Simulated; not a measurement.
# Does disorder add resistance in series? Ni(111) layers with 75 % Fe

Two lengths of the disordered region are known. What area resistance does the third give?

How it was computed: unnamed code, plane waves with PAW datasets at their recommended cutoffs (420 eV for most), Fermi-Dirac smearing; ballistic transmission by layer matching. The area resistance is RA = A (h/2e²)(1/T − 1/N), with T the zone-mean transmission per spin and N the lead's channels, both averaged over a few energies near the Fermi level; for magnets each spin is taken apart, with h/e², and the two conduct in parallel. Lateral cell 2x2, PBE, a fresh random draw for each length.

Results; the value marked ? is to be predicted:

| length (Å) | channels N, both spins | RA (fΩ m²) |
| --- | --- | --- |
| 8.14 | 9.370 | 0.285 |
| 16.3 | 9.370 | 0.585 |
| 24.4 | 9.430 | ? |

**Fit on the rows shown.**

Ohm's law makes RA linear in the length: the slope is (0.585 − 0.285)/(16.3 − 8.14) = 0.0368 fΩ m² per Å, or 37 µΩ cm. Then 0.585 + 0.0368 × 8.14. Predicted: 0.885 fΩ m².

Check against the run:

0.898 fΩ m², so the prediction is 1.4 % too low. The three lengths together give 38 µΩ cm. The two increments are 0.30 and 0.31 fΩ m², roughly as Ohm's law has it, though with one draw for each length that is a weak test.

Caveats: The scatterers repeat sideways with the small cell. The slope is a raw one; a model of isotropic scattering puts it 1.01 times the bulk value over these lengths. Atoms sit unrelaxed on the host's lattice, and the pair may not mix at random in practice.

Measured cost of this study's runs, whether or not they are used above (SCF and transmission, PBE, spin-polarised, k-mesh 5×5×1, cutoff 420 eV), all on 8 threads of Intel Xeon 6975P-C (Granite Rapids), shared host:

| formula | atoms | wall time |
| --- | --- | --- |
| Fe3Ni7 | 40 | 7.4 min |
| Fe3Ni4 | 56 | 29 min |
| FeNi | 72 | 48 min |
